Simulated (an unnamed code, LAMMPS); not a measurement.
# Liquid W at 5000 K (67 atoms): cost and accuracy of settings, part 2 of 2

Aim: see how far forces and energy of liquid W at 5000 K (67 atoms) move when the settings change, and what each change costs. A setting counts as converged where the r.m.s. difference of forces stays under 1 % of the r.m.s. force.

unnamed code; Kohn-Sham DFT, PBE, PAW (set soft_2), plane waves.

The cell: 67 W. The network of bonds at the start is that of the classical potential that made the cell. No spin–orbit coupling is included.

So far. Step 4 (Cutoff 250 eV): Forces differ from the reference by 52 meV/Å r.m.s., 3.3 % of their size, over a tolerance of 1 %; the energy by +500 meV/atom and the pressure by +0.49 GPa. The setting is coarser than the default on purpose.

### Step 5. Γ point alone

Γ alone is the cheapest sampling; it is sound only if the cell is large enough.

Contents of input.yaml:

```yaml
crystal:
  lattice:
    - [10.68257, 0.0, 0.0]
    - [0.0, 10.68257, 0.0]
    - [0.0, 0.0, 10.68257]
  atoms:
    [... the 67 atom lines of step 3 ...]
kpoints:
  mp_grid: { grid: [1, 1, 1] }
hamiltonian:
  xc: pbe
scf:
  occupations: { method: cold, width: 0.15 }
output:
  forces: true
  stress: true
  populations: true
  dos:
    method: { smearing: { sigma: 0.15 } }
    de: 0.1
    projected: { site_lists: { W: [W] } }
  eigenvalues: true
```

Run with:

```sh
dft run input.yaml --threads 4 --pin off --max-ram 8192MiB --backend cpu --events-out ev --progress --plain --runs-dir out
```

Numbers of over 12 decimals in the logs are rounded to 6 here.

The program printed:

```text
[...]
Crystal: 67 atoms, lattice volume = 1219.066 Å³
Basis set: ecut = 420 eV, 23847 PW (Γ), exchange–correlation on 144×144×144 points (8 copies of the dense FFT grid, shifted against one another)
Bands: 563, of which v1, the nominal top of the filled ones, is band 469 counted from 1 (468 counted from 0)
Symmetry: 1 space group operations
[...]
k-points: 1
[...]
SCF iter   1: F=—  HF=-695710.774378 eV  |F-HF|=—  |Δ(HF+E_count)|=         —  Δρ=1.07e-2  dr2=4.83e0  ethr=1.77e-3  ⟨swp⟩=4.0  Hψ=2069  notcnv=0
[...]
SCF iter   8: F=-695710.436685 eV  HF=-695710.436685 eV  |F-HF|=1.21e-8  |Δ(HF+E_count)|=   3.66e-8  S|Δr|=    0.00e0  Δρ=9.26e-7  dr2=2.17e-8  ethr=1.07e-11  ⟨swp⟩=10.0  Hψ=2159  notcnv=0
SCF 1 converged in 8 iterations: F = -695710.436685 eV  dr2 = 2.17e-8
[...]
SCF converged after 8 iterations
[...]
Free energy (F): -695710.436685 eV
[...]
Internal energy: -695710.516334 eV  (E = F + TS)
E sigma→0 (E₀):  -695710.463235 eV
Entropy (-TS):   0.079649 eV (1.189 meV/atom)
Fermi energy:    19.035690 eV
[...]
--- Forces (eV/Å), atoms counted from 1 ---
  atom   1  W      0.25614253    -0.61700864    -0.62065230
  atom   2  W     -0.81209058    -0.66714994    -1.40497032
  atom   3  W     -1.71301196    -2.81846497     1.75527350
  atom   4  W      0.24181648     0.50375374     0.97725234
  atom   5  W      0.64043379     1.76884701    -0.19836870
  atom   6  W     -0.89279409     4.13943210    -0.20462581
  atom   7  W      1.00127308     1.01529662     2.77445529
  atom   8  W      0.62685550     0.63230771    -2.73339869
  atom   9  W      3.47040854    -0.16033771    -0.36368634
  atom  10  W      2.83335476     2.68625883     1.44073449
  atom  11  W     -2.87672493     0.40629425     0.47718660
  atom  12  W     -2.21197306     1.22350843     1.62931995
  atom  13  W      1.82122756    -2.47075793    -0.76066853
  atom  14  W      1.38360609     2.17929430    -4.22112587
[...]
atom  66  W      0.97540853    -0.96255642     0.73972519
  atom  67  W     -3.37839046    -1.33004175    -1.54995536
  max |Σ_I F_I| component: 1.93e-5 eV/Å
--- Stress (GPa, compression-positive) ---
        2.472238       1.710986      -0.064362
        1.710986      -1.456071       0.458424
       -0.064362       0.458424      -5.489889
  P = ⅓ Tr σ = -1.4912 GPa (-14.912 kbar)
--- Band table (eV) ---
[...]
--- Löwdin populations: 67 sites ---
  site symbol       q [e]
     0      W     13.8371
     1      W     13.8715
     2      W     13.8683
[...]
66      W     13.9527
  spilling = 0.008147 (of n_electrons = 938.000000)
```

The job ended after 25 s (4 threads of Arm Neoverse V2, shared host; peak memory 1.9 GiB).

Forces differ from the reference by 231 meV/Å r.m.s., 14 % of their size, far over a tolerance of 1 %; the energy by +7.3 meV/atom and the pressure by -0.067 GPa. The setting is coarser than the default on purpose.

### Step 6. Cutoff 300 eV

A lower cutoff means fewer plane waves; the question is what that does to the forces. It goes from 420 to 300 eV.

input.yaml: that of step 5 with these lines changed.

```diff
@@ -8,3 +8,3 @@
 kpoints:
-  mp_grid: { grid: [1, 1, 1] }
+  mp_grid: { grid: [2, 2, 2] }
 hamiltonian:
@@ -22 +22,3 @@
   eigenvalues: true
+basis:
+  ecutwfc: "300 eV"
```

The program printed:

```text
[...]
Crystal: 67 atoms, lattice volume = 1219.066 Å³
Basis set: ecut = 300 eV, 14363 PW (Γ), exchange–correlation on 128×128×128 points (8 copies of the dense FFT grid, shifted against one another)
Bands: 563, of which v1, the nominal top of the filled ones, is band 469 counted from 1 (468 counted from 0)
Symmetry: 1 space group operations
[...]
k-points: 8
[...]
SCF iter   1: F=—  HF=-695708.466513 eV  |F-HF|=—  |Δ(HF+E_count)|=         —  Δρ=9.54e-3  dr2=4.04e0  ethr=1.77e-3  ⟨swp⟩=4.0  Hψ=16551  notcnv=0
[...]
SCF iter   8: F=-695708.199199 eV  HF=-695708.199199 eV  |F-HF|=7.22e-9  |Δ(HF+E_count)|=   2.08e-8  S|Δr|=    0.00e0  Δρ=7.07e-7  dr2=1.31e-8  ethr=1.07e-11  ⟨swp⟩=9.0  Hψ=13594  notcnv=0
SCF 1 converged in 8 iterations: F = -695708.199199 eV  dr2 = 1.31e-8
[...]
SCF converged after 8 iterations
[...]
Free energy (F): -695708.199199 eV
[...]
Internal energy: -695708.224641 eV  (E = F + TS)
E sigma→0 (E₀):  -695708.207680 eV
Entropy (-TS):   0.025442 eV (0.380 meV/atom)
Fermi energy:    19.018958 eV
[...]
--- Forces (eV/Å), atoms counted from 1 ---
  atom   1  W      0.08778342    -0.81931987    -0.81568712
  atom   2  W     -0.61618779    -0.61522008    -1.22447577
  atom   3  W     -1.57496367    -2.97398924     1.31118309
  atom   4  W     -0.05799409     0.86871775     1.17534914
  atom   5  W      0.81082802     1.89781909    -0.23805947
  atom   6  W     -0.58218424     4.53376580    -0.27094620
  atom   7  W      0.79651891     1.24155925     2.57824180
  atom   8  W      0.56888917     0.69016306    -2.84217407
  atom   9  W      3.66582691    -0.00130740    -0.62994604
  atom  10  W      2.68290425     2.24907178     1.36592833
  atom  11  W     -2.62849429     0.03341776     0.29885482
  atom  12  W     -1.54090803     1.68413182     1.41733250
  atom  13  W      2.23711488    -2.60959691    -0.85561209
  atom  14  W      1.23949249     2.14768774    -4.04805437
[...]
atom  66  W      0.62712907    -1.30065184     0.75935856
  atom  67  W     -3.43309446    -1.23721983    -2.06195632
  max |Σ_I F_I| component: 1.59e-5 eV/Å
--- Stress (GPa, compression-positive) ---
        2.628869       1.937447       0.204778
        1.937447      -1.504422       0.532444
        0.204778       0.532444      -5.054336
  P = ⅓ Tr σ = -1.3100 GPa (-13.100 kbar)
--- Band table (eV; the first three rows and the last of 8) ---
[...]
--- Löwdin populations: 67 sites ---
  site symbol       q [e]
     0      W     13.8461
     1      W     13.8604
     2      W     13.8929
[...]
66      W     13.9551
  spilling = 0.007966 (of n_electrons = 938.000000)
```

It took 3 min on 4 threads; peak memory 5 GiB; 12 min of CPU time.

Forces differ from the reference by 7.0 meV/Å r.m.s., 0.44 % of their size, within a tolerance of 1 %; the energy by +41 meV/atom and the pressure by +0.11 GPa. The setting is coarser than the default on purpose.

### Step 7. The ladder side by side

Each row is set against the plane-wave reference (Kohn-Sham DFT, PBE, PAW (set soft_2), plane waves; r.m.s. force component 1.60 eV/Å). Energies are set beside the reference only for runs with its functional, potentials and electron count. The program adds a Pulay correction for the finite basis to its stress, so pressure follows the cutoff otherwise than in a code without one. Times are for 4 threads of Arm Neoverse V2, shared host. The reference's time includes grids, which some other runs skip.

```tsv
run	Δ force, r.m.s. (meV/Å)	share of r.m.s. force (%)	Δ energy (meV/atom)	Δ pressure (GPa)	cycles	time	host memory (GiB)
reference	-	-	-	-	8	5.3 min	6.4
cutoff 250 eV	52.2	3.27	500	0.494	8	2.3 min	5.8
Γ point alone	231	14.4	7.30	-0.067	8	25 s	1.9
cutoff 300 eV	6.97	0.436	40.7	0.114	8	3 min	5.0
```

### Step 8. What the reference run shows

With the settings judged, the reference run is read for its physics.

Length of the force by element:

```tsv
element	coordination	atoms	mean length of the force (eV/Å)	spread	least	most
W	all	67	2.49	1.20	0.436	5.83
```

Density of states as counts of states in windows of 1 eV (from the Fermi level), total and the larger projections:

```tsv
from (eV)	to (eV)	total	W d	W s
-18	-9	0.0	0.0	0.0
-9	-8	1.2	0.0	1.2
-8	-7	5.1	0.2	4.8
-7	-6	11.4	1.6	9.5
-6	-5	25.9	13.6	11.8
-5	-4	61.9	48.9	12.0
-4	-3	69.5	62.1	6.0
-3	-2	80.3	73.0	5.0
-2	-1	76.0	68.5	4.6
-1	0	70.3	62.7	4.2
0	1	61.7	55.0	3.5
1	2	63.4	57.0	3.3
```

The stored curve holds about 402 of the 938 electrons; the rest, give or take the few that broadening carries across the Fermi level, lie in deeper levels below its range.

The levels nearest the highest filled one (over half full), pooled over k-points and spins:

```tsv
level less the highest filled one (eV)	occupation
-0.0154	1.28
-0.0112	1.23
-0.0046	1.17
-0.0022	1.14
-0.002	1.14
0	1.12
0.0134	0.989
0.0143	0.98
0.0151	0.971
0.0157	0.965
0.0168	0.955
0.0229	0.896
```

Electrostatic potential energy in the ac plane at fractional y = 0.591, with atoms of W within 0.2 Å of it. With pseudopotentials it is smooth inside the atoms' cores, unlike the true potential.

Ten even steps from '_' (-45 eV) to '@' (22 eV), each cell a mean:
```
%%@@@@@@@@@@@@@@%%%%@@@@@@%%##%%@@@@@@%%####%%@@@@%%%%%%%%%%
@@@@@@@@@@@@@@@@@@@@@@%%##++--==##%%@@@@@@@@@@@@%%**==++##%%
@@@@%%####%%%%@@@@@@@@%%**--..::++%%@@@@@@@@@@@@##--..::++%%
@@%%**==--==##@@@@@@@@@@##==--==**%%@@%%%%%%%%%%##==::--**%%
@@%%++::..--**%%@@@@@@@@%%%%####%%@@%%**==++##%%%%##****%%@@
@@%%##++==++##%%######%%@@@@@@@@@@@@##==::--++%%@@@@%%%%%%@@
%%@@%%%%%%%%%%**--::--**%%@@@@@@@@@@%%++====**%%@@@@%%######
%%@@@@@@@@@@##--______--##@@@@@@@@@@@@%%##%%%%@@@@@@##**++**
%%@@%%%%@@@@%%==..____==%%@@@@@@@@@@@@@@@@@@@@@@@@@@%%****##
@@@@%%%%@@@@@@##++==++##@@@@@@@@@@@@@@@@%%######%%@@@@%%%%%%
@@@@@@@@@@@@@@@@%%%%%%@@@@@@@@@@@@@@@@%%++::..::**%%@@@@@@@@
@@@@@@@@@@@@@@@@%%****##%%@@@@@@@@@@@@##--______--%%@@@@@@@@
%%@@@@@@@@@@@@%%==....--**@@@@@@@@@@@@%%==____..==%%@@%%%%%%
++%%@@@@@@@@@@##::______++%%@@@@@@@@@@@@##++==++##%%%%++----
::**@@@@@@@@@@##==..__::**%%@@@@%%%%@@@@@@%%%%%%@@%%**::____
--##@@@@@@@@@@@@##**++**%%@@@@%%%%%%%%@@@@@@%%%%%%%%##--____
**%%@@%%%%%%@@@@@@@@@@@@@@@@@@@@%%%%@@@@@@%%++----**##**++++
@@@@%%##****%%@@@@@@@@@@%%%%%%%%@@@@@@@@%%**..____::**%%%%%%
@@@@%%##****%%@@@@@@@@##==--==**%%@@@@@@%%++..____::**@@@@@@
##%%%%%%%%%%@@@@@@@@%%==..____--##@@@@@@@@##==::::++%%@@%%##
::==##%%@@@@@@@@@@@@%%==..____--##@@@@@@@@@@%%####%%@@%%++::
__..++%%@@@@@@@@@@@@@@##==--==**%%@@@@@@%%%%%%@@@@@@@@**::__
__..++%%@@@@@@@@@@@@@@@@%%%%%%@@@@@@@@%%****##@@@@@@@@##--__
--++%%@@@@@@@@@@@@@@@@@@@@@@@@@@@@@@@@##++++##%%@@@@@@%%**==
```
Columns run along a (10.7 Å; values clipped at the 3rd and 97th percentile), rows up along c (10.7 Å). Atoms in or near the plane, at fractional coordinates: W at (0.45, 0.16), W at (0.33, 0.42), W at (0.74, 0.50), W at (0.31, 0.67), W at (0.79, 0.24), W at (0.00, 0.08).

Valence density in the ac plane at fractional y = 0.591, with atoms of W within 0.2 Å of it. It is the smooth field of the valence electrons, not physical close to the nuclei.

Values in e/Å³, 13 rows by 16 columns, each cell a mean:
```
0.3 0.2 0.2 0.3 0.4 0.4 0.5 1.1 0.8 0.3 0.4 0.5 0.3 0.6 0.9 0.5
0.3 0.7 1.2 0.5 0.3 0.3 0.7 3.0 2.0 0.4 0.3 0.3 0.4 2.0 3.2 0.8
0.4 1.7 3.0 0.8 0.3 0.3 0.3 0.6 0.5 0.4 1.4 1.6 0.5 0.7 1.1 0.5
0.4 0.5 0.7 0.7 2.5 2.8 0.6 0.2 0.2 0.3 1.4 1.7 0.4 0.3 0.6 0.7
0.5 0.4 0.4 0.8 3.9 4.4 1.0 0.2 0.2 0.2 0.3 0.4 0.3 0.3 0.7 1.0
0.3 0.3 0.3 0.3 0.8 1.0 0.4 0.2 0.1 0.2 0.4 2.2 2.1 0.4 0.2 0.3
0.2 0.2 0.2 0.2 1.1 2.6 0.9 0.2 0.1 0.2 0.9 4.5 4.4 0.8 0.3 0.3
1.4 0.2 0.1 0.3 2.7 4.9 2.3 0.4 0.3 0.4 0.4 1.1 1.1 0.5 1.6 3.5
1.6 0.4 0.3 0.3 0.6 1.3 0.6 0.4 0.5 0.5 0.3 0.4 0.8 0.8 1.9 3.9
0.4 0.4 0.8 0.4 0.2 0.2 0.5 0.8 0.5 0.3 0.3 1.5 4.4 3.4 0.7 0.5
0.8 0.5 0.6 0.3 0.2 0.4 3.1 4.5 1.3 0.2 0.2 1.0 3.3 2.2 0.5 0.6
4.2 1.0 0.2 0.1 0.1 0.3 2.0 3.2 0.8 0.2 0.3 0.5 0.4 0.3 0.7 3.8
3.0 0.7 0.2 0.2 0.3 0.3 0.3 0.3 0.2 0.3 0.7 1.1 0.4 0.2 0.5 2.8
```
Columns run along a (10.7 Å), rows up along c (10.7 Å). Atoms in or near the plane, at fractional coordinates: W at (0.45, 0.16), W at (0.33, 0.42), W at (0.74, 0.50), W at (0.31, 0.67), W at (0.79, 0.24), W at (0.00, 0.08).

Within 0.4 eV of the Fermi level the largest share is W d (93 % of the projected weight).

### Step 9. Distances and neighbours

Bonds and neighbours are counted at the geometry of the runs.

Density 16.8 g/cm³, 18.20 Å³ an atom.

Pair distribution function in bins of 0.2 Å:

```tsv
r (Å)	total
2.20	0.04
2.40	0.73
2.60	2.35
2.80	2.01
3.00	1.94
3.20	1.31
3.40	1.03
3.60	0.62
3.80	0.60
4.00	0.53
4.20	0.65
4.40	0.74
4.60	1.11
4.80	1.08
5.00	1.27
5.20	1.34
```

The first maximum of g(r) stands at about 2.7 Å.

Local excerpt of 9 atoms (numbers count through the whole input) about W18, which bears the longest force; x, y, z are measured from there.

```tsv
atom	x	y	z	distance (Å)	Fx	Fy	Fz (eV/Å)
W18	0.00	0.00	0.00	0.00	5.27	0.92	-2.31
W67	-1.94	-0.85	0.79	2.26	-3.43	-1.24	-2.05
W55	-0.32	-0.65	-2.55	2.65	3.47	-1.22	-0.77
W34	2.28	1.24	0.57	2.65	2.23	-0.65	-0.02
W29	-1.71	2.01	0.64	2.72	-3.95	-0.94	-0.43
W36	0.42	1.76	2.11	2.77	-1.99	0.92	3.58
W8	0.27	2.83	-0.47	2.88	0.57	0.69	-2.83
W60	-1.02	-2.63	-1.19	3.06	1.24	-2.23	2.56
W10	-0.27	-1.96	2.47	3.16	2.66	2.24	1.36
```

### Step 10. Results

| Quantity | Value |
| --- | --- |
| free energy per atom | -10383.7452 eV/atom |
| pressure | -1.424 GPa |
| r.m.s. force component | 1.598 eV/Å |
| wall time of the 4 DFT runs | 11 min |

**Reading.** No finished run tests a higher cutoff or a denser k-mesh on its own, so convergence there is open, and in a cell without a clear gap sampling can be the largest error. Of the numerical variants, cutoff 300 eV (0.44 %) stays within 1 % of the reference; cutoff 250 eV (3.3 %) and Γ point alone (14 %) lie over 1 %.

76 levels are partly filled, by over 2 % (on the run's k-points), as in a metal.

What to keep in mind: The force components of 1.6 eV/Å r.m.s. come partly from thermal motion and partly from the difference between the classical potential and DFT. The stress is far from hydrostatic: its diagonal is 2.5, -1.6, -5.1 GPa, compression counted positive. The pressure of a single frame lacks the kinetic term.

[Logs are printed without paths, hosts, clocks, repeated set-up lines and the standing remarks that a program may print on its own settings, such as how far it seeks lower states.]

[Hosts, paths, dates, database ids (printed as entryN), source tags and the programs' standing remarks are cut or masked in the printed files.]
